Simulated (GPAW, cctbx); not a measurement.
# Sr3SbN: deformation density and structure factors from DFT

Aim: compute the bonding part of the density of Sr3SbN, find which reflections carry it, and see how it biases an ordinary refinement.

The structure was built from the perovskite structure type, with a starting volume within about 10 % of a database entry's, and then relaxed; it need not be the stable form. All numbers below are calculated.

## Step 1: Find the equilibrium geometry

The density hangs on the geometry, so cell and atoms are relaxed first, with the symmetry held. The cutoff is set higher than for the density because stress converges slowly with plane waves.

Settings: GPAW 26.7.0, PBE, 900 eV, 4×4×4 k-points, Fermi–Dirac width 0.1 eV, BFGS to 0.03 eV/Å.

```text
cell
1.0
     5.355779350    0.000000000    0.000000000
     0.000000000    5.355779350    0.000000000
     0.000000000    0.000000000    5.355779350
Sb N Sr
1 1 3
Direct
0.000000000 0.000000000 0.000000000
0.500000000 0.500000000 0.500000000
0.000000000 0.500000000 0.500000000
0.500000000 0.000000000 0.500000000
0.500000000 0.500000000 0.000000000
```

```console
$ OMP_NUM_THREADS=1 mpirun -n 4 gpaw python run.py > gpaw.log
```

```text
BFGS:    0      -22.328227        0.591913
BFGS:    1      -22.342669        0.557896
BFGS:    2      -22.447146        0.067358
BFGS:    3      -22.448658        0.005855
cell  5.2160 5.2160 5.2160  90.00 90.00 90.00
volume 141.912 A^3, largest force 0.000 eV/A, largest stress 0.03 GPa
```

After 3 steps the volume has changed by -7.6 % and the energy by -0.120 eV; the largest stress left is 0.03 GPa. It took 36 s on 4 cores of AMD EPYC 9R14 (Zen 4) (shared host), peak memory 1.1 GiB.

Relaxed structure: Pm-3m (no. 221), a = 5.2160 Å, b = 5.2160 Å, c = 5.2160 Å, α = 90.00°, β = 90.00°, γ = 90.00°.

| atom | mult. | x | y | z |
| --- | --- | --- | --- | --- |
| Sb1 | 1 | 0 | 0 | 0 |
| Sr1 | 3 | 0 | 1/2 | 1/2 |
| N1 | 1 | 1/2 | 1/2 | 1/2 |

## Step 2: Density and charge transfer

X-rays see the whole electron density, so the PAW density is rebuilt with its core regions. Subtracting spherical free atoms from the same code cancels the cores and leaves the deformation density Δρ, the part due to bonding.

Settings: PBE, 550 eV, 5×5×5 k-points, Fermi–Dirac width 0.1 eV; primitive cell of 5 atoms.

```console
$ OMP_NUM_THREADS=1 mpirun -n 4 gpaw python run.py > gpaw.log
```

```text
|iter:   1|       0s |  -25.965219 | +0.26 |       |
|iter:   2|       1s |  -24.740763 | -1.15 | -1.09 |
|iter:   3|       1s |  -22.241263 | -0.41 | -1.14 |
...
|iter:   9|       3s |  -22.137305c| -5.62 | -3.91 |
|iter:  10|       3s |  -22.137304c| -6.67 | -4.53c|
|iter:  11|       4s |  -22.137301c| -7.46c| -4.97c|
```

```text
grid (60, 60, 60)  electrons 172.000  moved by bonding 1.360 e
deformation density beyond 0.5 A of the nuclei: max 0.112, min -0.049 e/A^3
atom        x       y       z   Voronoi charge  moment
Sb1    0.0000  0.0000  0.0000     -0.298       0.00
Sr2    0.0000  0.5000  0.5000      0.345       0.00
Sr3    0.5000  0.0000  0.5000      0.345       0.00
Sr4    0.5000  0.5000  0.0000      0.345       0.00
N 5    0.5000  0.5000  0.5000     -0.736       0.00
mean inner potential of superposed free atoms 16.909 V
total magnetic moment 0.000 muB
```

Deformation density in a plane through the shortest contact of the Sr atom at the origin, in 0.01 e/Å³ (clipped at ±99); x from -1.6 to 4.2 Å, y from 2.4 down to -2.4 Å:

```text
  0   1   2   2   2   2   2   1   0  -2  -3  -3  -2  -1   0   2
 -1   0   0   1   1   1   1   0  -1  -2  -3  -3  -2  -2  -1   0
 -1  -1  -1  -1   0  -1  -1  -1  -1  -1  -1   0  -1  -1  -1  -1
  0  -1  -2  -1   0  -1  -2  -2   0   2   4   5   4   2  -1  -2
  3   0  -1   1   4   2  -1  -1   2   7  10  11  10   6   2  -1
  7   2   1  -1   .  -4   2   1   5  11  11   .  10  10   4   0
  9   2   2   .   .   .   3   1   6  10   .   .   .  10   5   1
  7   2   1  -1   .  -4   2   1   5  11  11   .  10  10   4   0
  3   0  -1   1   4   2  -1  -1   2   7  10  11  10   6   2  -1
  0  -1  -2  -1   0  -1  -2  -2   0   2   4   5   4   2  -1  -2
 -1  -1  -1  -1   0  -1  -1  -1  -1  -1  -1   0  -1  -1  -1  -1
 -1   0   0   1   1   1   1   0  -1  -2  -3  -3  -2  -2  -1   0
  0   1   2   2   2   2   2   1   0  -2  -3  -3  -2  -1   0   2
```

Atoms in or within 0.15 Å of the plane: Sr (0.0, 0.0), N (2.6, 0.0) Å. Dots mark points within about 0.45 Å of a nucleus; large values next to them are atomic features.

N gains most (-0.74 e) and Sr loses most (+0.34 e), as electronegativity suggests. Such charges fall far short of formal ones, since overlapping free atoms already put density on their neighbours. Along the shortest contact from the Sr atom at the map's origin, Sr–N at 2.61 Å, Δρ is +0.04 e/Å³ at the midpoint and highest, +0.11, 2.04 Å from Sr (points within 0.5 Å of a nucleus left out): little piles up between the atoms, as in an ionic contact (the run has a band gap). Point values carry grid noise of about 0.01 e/Å³. The run needed 11 iterations, 9 s.

## Step 3: Structure factors

The Fourier components of Δρ, added to those of the free atoms, give the static X-ray structure factors; the Mott–Bethe relation turns them into the Fourier components V of the potential that fast electrons feel.

```text
static structure factors of the conventional cell: F in electrons, V (Mott-Bethe) in volts
   h  k  l      d  |F| table  |F| free   |F| DFT   change   |V| free  |V| DFT  change %
   0  1  0  5.2160     6.609     6.573     6.144   -0.429     0.503    0.127    -74.9
   0  1  1  3.6883    17.811    17.752    18.441    0.688     0.988    0.685    -30.6
   1  1  1  3.0115   132.317   132.381   132.142   -0.239     7.504    7.574      0.9
   0  2  0  2.6080   137.218   137.171   137.482    0.311     7.651    7.583     -0.9
   0  2  1  2.3327     6.390     6.430     6.058   -0.371     0.076    0.010    -86.4
   1  2  1  2.1294    14.458    14.468    14.357   -0.110     0.810    0.826      2.0
   0  2  2  1.8441   121.532   121.516   121.466   -0.050     5.545    5.551      0.1
   1  2  2  1.7387     6.389     6.377     6.396    0.020     0.037    0.039      5.2
   0  3  0  1.7387     6.389     6.377     6.485    0.109     0.037    0.047     28.8
   0  3  1  1.6494    12.738    12.718    12.628   -0.091     0.640    0.648      1.2
   1  3  1  1.5727   107.142   107.151   107.144   -0.007     4.062    4.063      0.0
   2  2  2  1.5057   110.871   110.888   110.781   -0.107     4.475    4.483      0.2
   0  3  2  1.4467     6.213     6.177     6.275    0.098     0.012    0.019        -
   1  3  2  1.3940    11.505    11.478    11.458   -0.020     0.535    0.536      0.2
```

The largest X-ray change is +0.69 e on 011, 3.9 % of |F|. For electrons V goes as (Z − F)/g², so a change of F counts against Z − F, which is small at low angle and wherever the atoms' terms cancel: |V| of 010 moves by -74.9 % (0.50 to 0.13 V) against -6.5 % in |F|. These compare absolute values; so weak a component may also change sign. The last three rows change by 0.11 e or less, against 0.69 e at the top: the effect is concentrated at low angle. The tabulated Hartree–Fock atoms differ from the free DFT atoms by up to 0.06 e, so the choice of reference atom matters too.

## Step 4: The functional ladder

The same geometry is run with other functionals, to see whether the bonding signal is larger than the spread between approximations. Free atoms are LDA for LDA and PBE otherwise; meta-GGAs and hybrids keep PBE cores. Any other changed setting is in the row's label.

| run | ΔF 011 (e) | ΔF 010 (e) | ΔF 021 (e) | q(N) (e) | moved (e) | time |
| --- | --- | --- | --- | --- | --- | --- |
| PBE | +0.688 | -0.429 | -0.371 | -0.736 | 1.360 | 9 s |
| LDA | +0.671 | -0.417 | -0.354 | -0.713 | 1.323 | 8.6 s |
| r2SCAN | +0.764 | -0.423 | -0.411 | -0.799 | 1.527 | 48 s |

At the base's settings ΔF(011) spans +0.671 to +0.764 e, a spread of 14 % of the PBE value; over the three listed reflections the spread is at most 15 %, so sign and size hold across the functionals. The run marked unsound (too few SCF iterations) gave no density. Times are from shared hosts.

## Step 5: What a spherical-atom refinement makes of it

Routine crystallography fits spherical atoms. To see the bias, intensities are simulated from tabulated atoms plus the DFT change ΔF, so that bonding alone can misfit (6618 reflections of the full sphere, merged to the counts below, to 0.45 Å, 1.5 % proportional noise plus counting noise, assumed isotropic U as listed, Δρ smeared by the mean U) and refined with cctbx over different ranges.

```
                    range  data      R1  GooF  U Sb1 (true 0.0044)  U Sr1 (true 0.0049)  U N1 (true 0.0081)  largest shift (Å)  Δρ max, min (e/Å³)
                 all data   210  0.0035  1.20               0.0044               0.0049              0.0082             0.0000         0.22, -0.12
 low resolution, d > 0.84    44  0.0039  1.93               0.0045               0.0050              0.0088             0.0000         0.12, -0.09
     high order, d < 0.75   155  0.0032  0.93               0.0044               0.0049              0.0082             0.0000         0.14, -0.16
occupancies free, d > 0.7    68  0.0040  1.62               0.0044               0.0049              0.0093             0.0000         0.14, -0.10
```

With all data GooF is 1.20, diluted by the many high-angle data; the misfit shows at low resolution; the top residual peak, near noise level, lies 1.20 Å from N and 1.95 Å from Sr. No U is off by more than 3 s.u. at low resolution. Symmetry fixes every coordinate, so the shifts are zero by construction. With Sb1 held at 1 and the scale free, the other occupancies refine to Sr1 1.002(0.001) and N1 1.025(0.011), within three s.u. of full.

## Step 6: Answer

Bonding moves 1.36 e in the primitive cell of Sr3SbN and changes the structure factors of the conventional cell in the table above by at most 0.69 e (011, 3.9 %), and among reflections above 2 % of the strongest by up to 6.5 % (010). The shortest bond, Sr–N, has Δρ = +0.04 e/Å³ at its midpoint, which with the charge transfer marks a mainly ionic contact. At the base's settings ΔF(011) spans +0.671 to +0.764 e, a spread of 14 % of the PBE value; over the three listed reflections the spread is at most 15 %, so sign and size hold across the functionals. With all data GooF is 1.20, diluted by the many high-angle data. Limits: static density, frozen cores, no spin–orbit coupling.

[Outputs are excerpts: Python notices, other lines and further rows are left out; steps that failed or that the build refused (PBEsol, TPSS) are not shown.]

[Logs are printed without paths, hosts, clocks, repeated set-up lines and the standing remarks that a program may print on its own settings, such as how far it seeks lower states.]
